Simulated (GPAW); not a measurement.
# V (Im-3m): the V K absorption edge, part 2 of 3

What does one-electron theory with a core hole give for the V K edge of V (Im-3m)?

GPAW 26.7.0; X-ray absorption from dipole matrix elements to empty bands, plane-wave PAW PBE.

So far. Step 2 (The field without a hole): The mesh shows no gap, so the system is treated as a metal and the core electron is put at the Fermi level (neutral cell). Step 3 (Spectrum without a core hole, V atom 1): Main maxima below 30 eV (height): 0.3 eV (1.11), 7.0 eV (0.81), 11.5 eV (1.35), 14.5 eV (1.50), 18.6 eV (1.72) and 27.0 eV (1.21). A K edge sees empty p states, which here mix into the lowest empty bands, so that weight starts at the zero.

## Step 5: Spectrum with XCH, V atom 1

The holes are 6.6 Å apart. In GPAW the data set carries the hole's charge, so charge=0 means a charged cell and charge=-1 a neutral one. The excited electron is kept in the cell, where it fills the lowest empty states and screens the hole. After the field has converged, empty bands are computed with the density fixed and the dipole matrix elements are summed.

Contents of xas.py:

```python
import numpy as np
from ase import Atoms
from ase.parallel import parprint, paropen
from gpaw import GPAW, PW, FermiDirac, Mixer, MixerDif, setup_paths
from gpaw.test import gen
setup_paths.insert(0, '.')
gen('V', name='fch1s', xcname='PBE', corehole=(1, 0, 1), write_xml=True)
from gpaw.mpi import world
world.barrier()

atoms = Atoms('V15',
    cell=[[-1.51435, -4.54305, -4.54305],
     [-4.54305, 1.51435, 4.54305],
     [1.51435, 4.54305, -4.54305]],
    scaled_positions=[[0, 0, 0],
     [0.26666667, 0.4, 0.46666667],
     [0.33333333, 0, 0.33333333],
     [0.53333333, 0.8, 0.93333333],
     [0.4, 0.6, 0.2],
     [0.13333333, 0.2, 0.73333333],
     [0.2, 0.8, 0.6],
     [0.6, 0.4, 0.8],
     [0.46666667, 0.2, 0.06666667],
     [0.06666667, 0.6, 0.86666667],
     [0.66666667, 0, 0.66666667],
     [0.73333333, 0.6, 0.53333333],
     [0.8, 0.2, 0.4],
     [0.86666667, 0.8, 0.26666667],
     [0.93333333, 0.4, 0.13333333]],
    magmoms=[2.0, 2.0, 2.0, 2.0, 2.0, 2.0, 2.0, 2.0, 2.0, 2.0, 2.0, 2.0, 2.0, 2.0, 2.0],
    pbc=True)
atoms.calc = calc = GPAW(legacy_gpaw=True, mode=PW(430, force_complex_dtype=True), xc='PBE', setups={0: 'fch1s'},
    kpts={'size': (4, 4, 4), 'gamma': True}, occupations=FermiDirac(0.1),
    charge=-1, mixer=MixerDif(0.05, 8, 50), maxiter=150,
    convergence={'density': 0.0001, 'eigenstates': 1e-6}, txt='scf.txt')
energy = atoms.get_potential_energy() + calc.get_reference_energy()
ef = calc.get_fermi_level()
out = dict(energy=energy, fermi=ef, forces=atoms.get_forces().tolist(), magmoms=atoms.get_magnetic_moments().tolist())
parprint(f'all-electron energy {energy:.4f} eV, Fermi level {ef:.4f} eV')
ev = np.array([[calc.get_eigenvalues(k, s) for k in range(len(calc.get_ibz_k_points()))] for s in range(calc.get_number_of_spins())])
out['homo'], out['lumo'], out['counts'] = ev[ev < ef].max(), ev[ev > ef].min(), sorted(set((ev < ef).sum((0, 2)).tolist()))
out['filled'] = (ev[:, 0] < ef).sum(1).tolist()

from ase.units import Ha
from gpaw.xas import dipole_matrix_elements
nb = int(calc.get_number_of_electrons() / 2) + 202
top, nb = nb, nb + 8 + nb // 12
nscf = calc.fixed_density(kpts={'size': (4, 4, 4), 'gamma': True}, nbands=nb,
    convergence={'bands': top, 'eigenstates': 1e-5}, maxiter=60, txt='nscf.txt')
cell = atoms.cell.array
ops = [cell.T @ U.T @ np.linalg.inv(cell.T) for U in nscf.wfs.kd.symmetry.op_scc]
E = np.arange(-6, 34, 0.1)
fwhm = np.interp(E, [4, 25], [1.01, 3.5])
Y, X, zero, highest = 0, 0, 1e9, 1e9
for spin in range(nscf.get_number_of_spins()):
    wfs = nscf.wfs
    A = dipole_matrix_elements(wfs.setups[0])
    eps = np.zeros((wfs.kd.nibzkpts, nb))
    d = np.zeros((3, A.shape[1], wfs.kd.nibzkpts, nb), complex)
    for kpt in wfs.kpt_u:
        if kpt.s == spin and 0 in kpt.P_ani:
            eps[kpt.k] = kpt.eps_n * Ha
            d[:, :, kpt.k] = (kpt.weight * wfs.nspins / 2) ** 0.5 * np.inner(A, kpt.P_ani[0])
    world.sum(eps)
    world.sum(d)
    T = np.einsum('amkn,bmkn->abkn', d, d.conj()).real
    T = sum(np.einsum('ai,ijkn,bj->abkn', R, T, R) for R in ops) / len(ops)
    empty = eps > ef
    zero, highest = min(zero, eps[empty].min()), min(highest, eps[:, top - 1].min())
    lines = [(eps, T, empty)] if spin == 0 else lines + [(eps, T, empty)]
for eps, T, empty in lines:
    f = np.einsum('aakn->akn', T).reshape(3, -1)
    x = eps.ravel() - zero
    w = np.interp(x, E, fwhm) / 2.35482
    g = np.exp(-0.5 * ((E[:, None] - x) / w) ** 2) / (w * (2 * np.pi) ** 0.5)
    Y = Y + (f * empty.ravel()) @ g.T
    X = X + (f * ~empty.ravel()) @ g.T
out.update(E=E.round(2).tolist(), xas=Y.tolist(), xes=X.tolist(), zero=zero, valid=highest - zero, nk=len(eps), nb=nb)
for i in range(0, len(E), 10):
    parprint(f'{E[i]:7.2f}', *(f'{v:10.3e}' for v in Y[:, i]))
import json
with paropen('out.json', 'w') as f:
    json.dump(out, f)
```

The run is started by

```sh
$ OMP_NUM_THREADS=1 mpirun -n 4 gpaw python xas.py
```

Numbers of over 12 decimals in the logs are rounded to 6 here.

The log of the run:

```text
Input parameters:
  charge: -1
  convergence: {density: 0.0001,
                eigenstates: 1e-06}
  kpts: {gamma: True,
         size: (4, 4, 4)}
  maxiter: 150
  mixer: {backend: pulay,
          beta: 0.05,
          method: difference,
          nmaxold: 8,
          weight: 50}
  mode: {ecut: 430.0,
         force_complex_dtype: True,
         name: pw}
  occupations: {fixmagmom: False,
                name: fermi-dirac,
                width: 0.1}
  setups: {0: fch1s}
  xc: PBE

Initialize ...

[... PAW data sets ...]

Reference energy: -381810.117632  # eV

Spin-polarized calculation.
Initial magnetic moment: 30.000000

[... convergence settings ...]
Symmetries present (total): 8
  [... symmetry matrices ...]

64 k-points: 4 x 4 x 4 Monkhorst-Pack grid + [1/8,1/8,1/8]
14 k-points in the irreducible part of the Brillouin zone
       k-points in crystal coordinates                weights
   0:     0.00000000    0.00000000    0.00000000          1/64
   1:     0.25000000   -0.25000000    0.25000000          2/64
   2:     0.25000000    0.00000000   -0.25000000          4/64
   3:     0.25000000    0.00000000    0.00000000          8/64
   4:     0.25000000    0.25000000   -0.25000000          4/64
   5:     0.25000000    0.25000000    0.25000000          2/64
   6:     0.50000000    0.00000000    0.25000000          8/64
   7:     0.50000000    0.00000000    0.50000000          2/64
   8:     0.50000000    0.25000000    0.00000000          8/64
   9:     0.50000000    0.25000000    0.25000000          8/64
          ...
  13:     0.50000000    0.50000000    0.50000000          1/64

Wave functions: Plane wave expansion
  Cutoff energy: 430.000 eV
  Number of coefficients (min, max): 4184, 4267
  Pulay-stress correction: 0.000000 eV/Ang^3 (de/decut=0.000000)
  Using FFTW library
  Wavefunction extrapolation:
    Improved wavefunction reuse through dual PAW basis

Occupation numbers: Fermi-Dirac:
  width: 0.1000  # eV

Eigensolver
   Davidson(niter=2)

Densities:
  Coarse grid: 32*32*32 grid
  Fine grid: 64*64*64 grid
  Total Charge: 0.000000

Density mixing:
  Method: difference
  Backend: pulay
  Linear mixing parameter: 0.05
  old densities: 8
  Width of damping distribution: 1.1
  Damping of long wavelength oscillations: 50

[... Hamiltonian set-up ...]
Number of atoms: 15
Number of atomic orbitals: 195
Number of bands in calculation: 140
Number of valence electrons: 196
Bands to converge: occupied

... initialized

Initializing position-dependent things.

Density initialized from atomic densities
Creating initial wave functions:
  140 bands from LCAO basis set

               V   V
             V      V
                 V
               V      V
        V      V
             V      V
                 V
           V
               V
                    V

Atomic positions and initial magnetic moments

Positions:
   0 V      0.000000    0.000000    0.000000    ( 0.0000,  0.0000,  2.0000)
   1 V     -1.514350    1.514350   -1.514350    ( 0.0000,  0.0000,  2.0000)
   2 V      0.000000    0.000000   -3.028700    ( 0.0000,  0.0000,  2.0000)
   3 V     -3.028700    3.028700   -3.028700    ( 0.0000,  0.0000,  2.0000)
   4 V     -3.028700    0.000000   -0.000000    ( 0.0000,  0.0000,  2.0000)
   5 V      0.000000    3.028700   -3.028700    ( 0.0000,  0.0000,  2.0000)
   6 V     -3.028700    3.028700    0.000000    ( 0.0000,  0.0000,  2.0000)
[...]
12 V     -1.514350   -1.514350   -4.543050    ( 0.0000,  0.0000,  2.0000)
  13 V     -4.543050   -1.514350   -1.514350    ( 0.0000,  0.0000,  2.0000)
  14 V     -3.028700   -3.028700   -3.028700    ( 0.0000,  0.0000,  2.0000)

Unit cell:
           periodic     x           y           z      points  spacing
  1. axis:    yes   -1.514350   -4.543050   -4.543050    32     0.1697
  2. axis:    yes   -4.543050    1.514350    4.543050    32     0.1496
[...]
iter:  42  -165.264665c  -5.35  -3.63    -0.0332
iter:  43  -165.264710c  -5.76  -3.74    -0.0313
iter:  44  -165.264411c  -5.21  -3.74    -0.0322
iter:  45  -165.264432c  -6.59c -4.11c   -0.0323

Converged after 45 iterations.

Dipole moment: (0.000000, 0.000000, 0.000000) |e|*Ang

Total magnetic moment: (0.000000, 0.000000, -0.032264)
Local magnetic moments:
   0 V  ( 0.000000,  0.000000, -0.059400)
   1 V  ( 0.000000,  0.000000,  0.003860)
   2 V  ( 0.000000,  0.000000, -0.000434)
   3 V  ( 0.000000,  0.000000,  0.003860)
   4 V  ( 0.000000,  0.000000,  0.001036)
   5 V  ( 0.000000,  0.000000,  0.003860)
   6 V  ( 0.000000,  0.000000,  0.001036)
[...]
12 V  ( 0.000000,  0.000000,  0.001036)
  13 V  ( 0.000000,  0.000000,  0.003860)
  14 V  ( 0.000000,  0.000000,  0.003860)

Energy contributions relative to reference atoms: (reference = -381810.117632)

Kinetic:        -39.605032
Potential:      +21.343822
External:        +0.000000
XC:            -148.718397
Entropy (-ST):   -0.828369
Local:           +2.129359
SIC:             +0.000000
--------------------------
Free energy:   -165.678617
Extrapolated:  -165.264432

Spin contamination: 0.044691 electrons
Showing only first 2 kpts
                      Up                     Down
 Kpt  Band  Eigenvalues  Occupancy  Eigenvalues  Occupancy
  0    96      8.60189    0.99024      8.60401    0.99003
  0    97      9.18792    0.22426      9.17926    0.23969
  0    98      9.18792    0.22426      9.17926    0.23969
  0    99      9.26257    0.12053      9.26314    0.11992

  1    96      8.85739    0.88739      8.85812    0.88666
  1    97      9.11887    0.36575      9.11571    0.37312
  1    98      9.13083    0.33848      9.12007    0.36298
  1    99      9.13665    0.32557      9.13216    0.33550

Fermi level: 9.06382

No gap
No difference between direct/indirect transitions

Forces in eV/Ang:
  0 V     0.00000    0.00000    0.00000
  1 V     0.14987   -0.15464    0.16251
  2 V     0.00000    0.00000   -0.07117
  3 V    -0.15464   -0.14987   -0.16251
  4 V    -0.09701   -0.01259    0.00000
  5 V     0.15464    0.14987   -0.16251
  6 V     0.01259   -0.09701   -0.00000
[...]
12 V    -0.01259    0.09701   -0.00000
 13 V    -0.15464   -0.14987    0.16251
 14 V     0.14987   -0.15464   -0.16251
Scalar-relativistic atomic PBE calculation for V (Vanadium, Z=23)
Core hole in 1s state (1s occupation: 1.0)
600 radial gridpoints.
|------------------------------------------------|
|------------------------------------------------|
[... the atom generator's iteration count ...]

Energy contributions:
-------------------------
Kinetic:     +752.488272
XC:           -38.313161
Potential:  -1461.038198
-------------------------
Total:       -746.863087

state      eigenvalue         ekin         rmax
-----------------------------------------------
1s^1.0 :  -207.000904   264.705195        0.043
2s^2.0 :   -24.571770    48.951984        0.248
2p^6.0 :   -21.292825    48.505326        0.199
3s^2.0 :    -3.293488    10.590786        0.784
3p^6.0 :    -2.319760     9.396490        0.793
3d^3.0 :    -0.708872     6.141219        0.794
4s^2.0 :    -0.473178     1.431490        2.415
4p^0.0 :    -0.302247     1.000988        2.852
-----------------------------------------------
(units: Bohr and Hartree)

Generating PAW setup
Kinetic energy of the core from tauc = 657.380405
Cutoffs:
rc(s)=2.370
rc(p)=2.420
rc(d)=2.210
rc(vbar)=2.310
rc(comp)=2.240
rc(nct)=2.420

Kinetic energy of the core states: 653.641122
Charge: 1.0
Core electrons: 9.0
Valence electrons: 13.0
Pseudo-core charge: 0.000000
Shape function alpha=1.993
Pseudo-electron charge 3.953148
state    eigenvalue         norm
--------------------------------
3s(2) :    -3.293488     0.169158
4s(2) :    -0.473178     1.040178
3p(6) :    -2.319760     0.112170
4p(0) :    -0.302247     0.996886
3d(3) :    -0.708872     0.287151
*d    :     0.291128
--------------------------------

Diagonalizing with gridspacing h=0.050

state   all-electron     PAW
-------------------------------
3s:      -3.293488    -3.293831
3p:      -2.319760    -2.320557
3d:      -0.708872    -0.709477
*f:                   -0.026477
-------------------------------
all-electron energy -381975.3821 eV, Fermi level 9.0638 eV
  -6.00  4.825e-51  4.825e-51  8.311e-51
  -5.00  6.056e-38  6.056e-38  1.020e-37
  -4.00  3.379e-27  3.379e-27  5.529e-27
  -3.00  8.503e-19  8.503e-19  1.336e-18
  -2.00  1.001e-12  1.001e-12  1.484e-12
  -1.00  6.242e-09  6.242e-09  8.450e-09
  -0.00  3.391e-07  3.391e-07  3.788e-07
[...]
31.00  6.169e-07  6.169e-07  6.181e-07
  32.00  6.699e-07  6.699e-07  6.671e-07
  33.00  7.444e-07  7.444e-07  7.408e-07
```

Wall time 13 min (4 MPI ranks of Arm Neoverse V2, shared host); peak memory 1.1 GiB; 53 min of CPU time.

The V K spectrum, V atom 1, excited-electron core hole (neutral cell) (energy from the lowest empty level; intensity scaled to a mean of 1 over the first 20 eV):

| E (eV) | intensity |
| --- | --- |
| -2.0 | 0.00 |
| -1.0 | 0.01 |
| 0.0 | 0.51 |
| 1.0 | 0.57 |
| 2.0 | 0.32 |
| 3.0 | 0.42 |
| 4.0 | 0.52 |
| 5.0 | 0.69 |
| 6.0 | 0.77 |
| 7.0 | 0.68 |
| 8.0 | 0.54 |
| 9.0 | 0.57 |
| 10.0 | 1.07 |
| 11.0 | 1.27 |
| 12.0 | 1.39 |
| 13.0 | 1.40 |
| 14.0 | 1.43 |
| 15.0 | 1.40 |
| 16.0 | 1.35 |
| 17.0 | 1.42 |
| 18.0 | 1.58 |
| 19.0 | 1.56 |
| 20.0 | 1.30 |
| 21.0 | 0.99 |
| 22.0 | 0.82 |
| 23.0 | 0.81 |
| 24.0 | 0.90 |
| 25.0 | 1.02 |
| 26.0 | 1.13 |
| 27.0 | 1.19 |
| 28.0 | 1.14 |
| 29.0 | 1.03 |
| 30.0 | 0.92 |
| 31.0 | 0.89 |
| 32.0 | 0.96 |

Main maxima below 30 eV (height): 0.5 eV (0.80), 5.7 eV (0.78), 14.2 eV (1.43), 18.5 eV (1.60) and 27.1 eV (1.19). A K edge sees empty p states. The weak features of the first eV are p character mixed into the empty d bands; the main 4p edge lies above them.

The total-energy difference is 5459.57 eV.

## Step 6: Reference energy of the supercell

The cell and mesh change for the next run, so it gets a reference energy of its own.

Contents of scf.py:

```python
import numpy as np
from ase import Atoms
from ase.parallel import parprint, paropen
from gpaw import GPAW, PW, FermiDirac, Mixer, MixerDif, setup_paths
from gpaw.test import gen
setup_paths.insert(0, '.')
gen('V', name='nch1s', xcname='PBE', corehole=(1, 0, 0), write_xml=True)
from gpaw.mpi import world
world.barrier()

atoms = Atoms('V5',
    cell=[[3.0287, -3.0287, 0],
     [0, 3.0287, -3.0287],
     [4.54305, 1.51435, 1.51435]],
    scaled_positions=[[0, 0, 0],
     [0.2, 0.6, 0.2],
     [0.4, 0.2, 0.4],
     [0.6, 0.8, 0.6],
     [0.8, 0.4, 0.8]],
    magmoms=[2.0, 2.0, 2.0, 2.0, 2.0],
    pbc=True)
atoms.calc = calc = GPAW(legacy_gpaw=True, mode=PW(430, force_complex_dtype=True), xc='PBE', setups={0: 'nch1s'},
    kpts={'size': (5, 5, 5), 'gamma': True}, occupations=FermiDirac(0.1),
    charge=0, mixer=MixerDif(0.05, 8, 50), maxiter=150,
    convergence={'density': 0.0001, 'eigenstates': 1e-6}, txt='scf.txt')
energy = atoms.get_potential_energy() + calc.get_reference_energy()
ef = calc.get_fermi_level()
out = dict(energy=energy, fermi=ef, forces=atoms.get_forces().tolist(), magmoms=atoms.get_magnetic_moments().tolist())
parprint(f'all-electron energy {energy:.4f} eV, Fermi level {ef:.4f} eV')
ev = np.array([[calc.get_eigenvalues(k, s) for k in range(len(calc.get_ibz_k_points()))] for s in range(calc.get_number_of_spins())])
out['homo'], out['lumo'], out['counts'] = ev[ev < ef].max(), ev[ev > ef].min(), sorted(set((ev < ef).sum((0, 2)).tolist()))
out['filled'] = (ev[:, 0] < ef).sum(1).tolist()
import json
with paropen('out.json', 'w') as f:
    json.dump(out, f)
```

The run is started by

```sh
$ OMP_NUM_THREADS=1 mpirun -n 4 gpaw python scf.py
```

The log of the run:

```text
Input parameters:
  convergence: {density: 0.0001,
                eigenstates: 1e-06}
  kpts: {gamma: True,
         size: (5, 5, 5)}
  maxiter: 150
  mixer: {backend: pulay,
          beta: 0.05,
          method: difference,
          nmaxold: 8,
          weight: 50}
  mode: {ecut: 430.0,
         force_complex_dtype: True,
         name: pw}
  occupations: {fixmagmom: False,
                name: fermi-dirac,
[...]
warnings.warn('Using symmetrized grid: ({},{},{}).\n'.format(*N_c))
<dir> UserWarning: Using symmetrized grid: (25,25,25).

  warnings.warn('Using symmetrized grid: ({},{},{}).\n'.format(*N_c))
<dir> UserWarning: Using symmetrized grid: (25,25,25).

  warnings.warn('Using symmetrized grid: ({},{},{}).\n'.format(*N_c))
<dir> UserWarning: Using symmetrized grid: (25,25,25).

  warnings.warn('Using symmetrized grid: ({},{},{}).\n'.format(*N_c))
all-electron energy -129144.9256 eV, Fermi level 9.1355 eV
[key lines of the parts left out:]
Converged after 19 iterations.
Dipole moment: (-0.000000, 0.000000, -0.000000) |e|*Ang
Free energy:    -42.608802
Fermi level: 9.13554
```

Elapsed: 30 s, on 4 MPI ranks; peak memory 0.37 GiB; 2 min of CPU time.

## Step 7: Spectrum with XCH, V atom 1

A smaller cell brings the holes closer; here they are 4.3 Å apart.

Changed against the first core-hole run: supercell atoms from 15 to 5; the field's mesh follows (4×4×4 to 5×5×5).

xas.py: that of step 5 with these lines changed.

```diff
@@ -10,25 +10,15 @@
 
-atoms = Atoms('V15',
-    cell=[[-1.51435, -4.54305, -4.54305],
-     [-4.54305, 1.51435, 4.54305],
-     [1.51435, 4.54305, -4.54305]],
+atoms = Atoms('V5',
+    cell=[[3.0287, -3.0287, 0],
+     [0, 3.0287, -3.0287],
+     [4.54305, 1.51435, 1.51435]],
     scaled_positions=[[0, 0, 0],
-     [0.26666667, 0.4, 0.46666667],
-     [0.33333333, 0, 0.33333333],
-     [0.53333333, 0.8, 0.93333333],
-     [0.4, 0.6, 0.2],
-     [0.13333333, 0.2, 0.73333333],
-     [0.2, 0.8, 0.6],
-     [0.6, 0.4, 0.8],
-     [0.46666667, 0.2, 0.06666667],
-     [0.06666667, 0.6, 0.86666667],
-     [0.66666667, 0, 0.66666667],
-     [0.73333333, 0.6, 0.53333333],
-     [0.8, 0.2, 0.4],
-     [0.86666667, 0.8, 0.26666667],
-     [0.93333333, 0.4, 0.13333333]],
-    magmoms=[2.0, 2.0, 2.0, 2.0, 2.0, 2.0, 2.0, 2.0, 2.0, 2.0, 2.0, 2.0, 2.0, 2.0, 2.0],
+     [0.2, 0.6, 0.2],
+     [0.4, 0.2, 0.4],
+     [0.6, 0.8, 0.6],
+     [0.8, 0.4, 0.8]],
+    magmoms=[2.0, 2.0, 2.0, 2.0, 2.0],
     pbc=True)
 atoms.calc = calc = GPAW(legacy_gpaw=True, mode=PW(430, force_complex_dtype=True), xc='PBE', setups={0: 'fch1s'},
-    kpts={'size': (4, 4, 4), 'gamma': True}, occupations=FermiDirac(0.1),
+    kpts={'size': (5, 5, 5), 'gamma': True}, occupations=FermiDirac(0.1),
     charge=-1, mixer=MixerDif(0.05, 8, 50), maxiter=150,
@@ -45,5 +35,5 @@
 from gpaw.xas import dipole_matrix_elements
-nb = int(calc.get_number_of_electrons() / 2) + 202
+nb = int(calc.get_number_of_electrons() / 2) + 70
 top, nb = nb, nb + 8 + nb // 12
-nscf = calc.fixed_density(kpts={'size': (4, 4, 4), 'gamma': True}, nbands=nb,
+nscf = calc.fixed_density(kpts={'size': (5, 5, 5), 'gamma': True}, nbands=nb,
     convergence={'bands': top, 'eigenstates': 1e-5}, maxiter=60, txt='nscf.txt')
```

The run is started by

```sh
$ OMP_NUM_THREADS=1 mpirun -n 4 gpaw python xas.py
```

The log of the run:

```text
Input parameters:
  charge: -1
  convergence: {density: 0.0001,
                eigenstates: 1e-06}
  kpts: {gamma: True,
         size: (5, 5, 5)}
  maxiter: 150
  mixer: {backend: pulay,
          beta: 0.05,
          method: difference,
          nmaxold: 8,
          weight: 50}
  mode: {ecut: 430.0,
         force_complex_dtype: True,
         name: pw}
  occupations: {fixmagmom: False,
[...]
<dir> UserWarning: Using symmetrized grid: (25,25,25).

  warnings.warn('Using symmetrized grid: ({},{},{}).\n'.format(*N_c))
all-electron energy -123685.3596 eV, Fermi level 8.9189 eV
  -6.00  2.004e-50  2.004e-50  2.004e-50
  -5.00  2.055e-37  2.055e-37  2.055e-37
  -4.00  9.366e-27  9.366e-27  9.366e-27
  -3.00  1.929e-18  1.929e-18  1.929e-18
[...]
32.00  6.458e-07  6.458e-07  6.458e-07
  33.00  7.155e-07  7.155e-07  7.155e-07
[key lines of the parts left out:]
Converged after 21 iterations.
Dipole moment: (-0.000000, 0.000000, -0.000000) |e|*Ang
Free energy:    -80.337437
Fermi level: 8.91891
```

Run time: 62 s. Hardware: 4 MPI ranks; peak memory 0.47 GiB.

These settings depart from the first run's and aren't meant as converged.

Against the first run the r.m.s. difference is 6 %. The highest intensity below 24 eV goes from 18.5 eV (1.60) to 18.6 eV (1.61).

| E (eV) | first run | this run |
| --- | --- | --- |
| -2.0 | 0.00 | 0.00 |
| -0.5 | 0.12 | 0.13 |
| 1.0 | 0.57 | 0.57 |
| 2.5 | 0.33 | 0.35 |
| 4.0 | 0.52 | 0.61 |
| 5.5 | 0.77 | 0.70 |
| 7.0 | 0.68 | 0.63 |
| 8.5 | 0.48 | 0.54 |
| 10.0 | 1.07 | 1.00 |
| 11.5 | 1.35 | 1.45 |
| 13.0 | 1.40 | 1.33 |
| 14.5 | 1.42 | 1.41 |
| 16.0 | 1.35 | 1.39 |
| 17.5 | 1.50 | 1.49 |
| 19.0 | 1.56 | 1.58 |
| 20.5 | 1.14 | 1.16 |
| 22.0 | 0.82 | 0.80 |
| 23.5 | 0.85 | 0.86 |
| 25.0 | 1.02 | 1.04 |
| 26.5 | 1.17 | 1.16 |
| 28.0 | 1.14 | 1.12 |
| 29.5 | 0.97 | 0.98 |
| 31.0 | 0.89 | 0.90 |

[end of part 2 of 3]

[Banner, clock and machine lines of the logs are left out without a mark of their own.]

[Logs are printed without paths, hosts, clocks, repeated set-up lines and the standing remarks that a program may print on its own settings, such as how far it seeks lower states.]

[Hosts, paths, dates, database ids (printed as entryN), source tags and the programs' standing remarks are cut or masked in the printed files.]

[Lists of maxima count a maximum above −3 eV only where it reaches 4 % of the highest in the window and stands out from its surroundings by 2 % of it (1.5 % where it reaches 55 %); shoulders and weaker maxima are passed over, and of the rest the first, up to two pre-edge ones and the few strongest are named.]
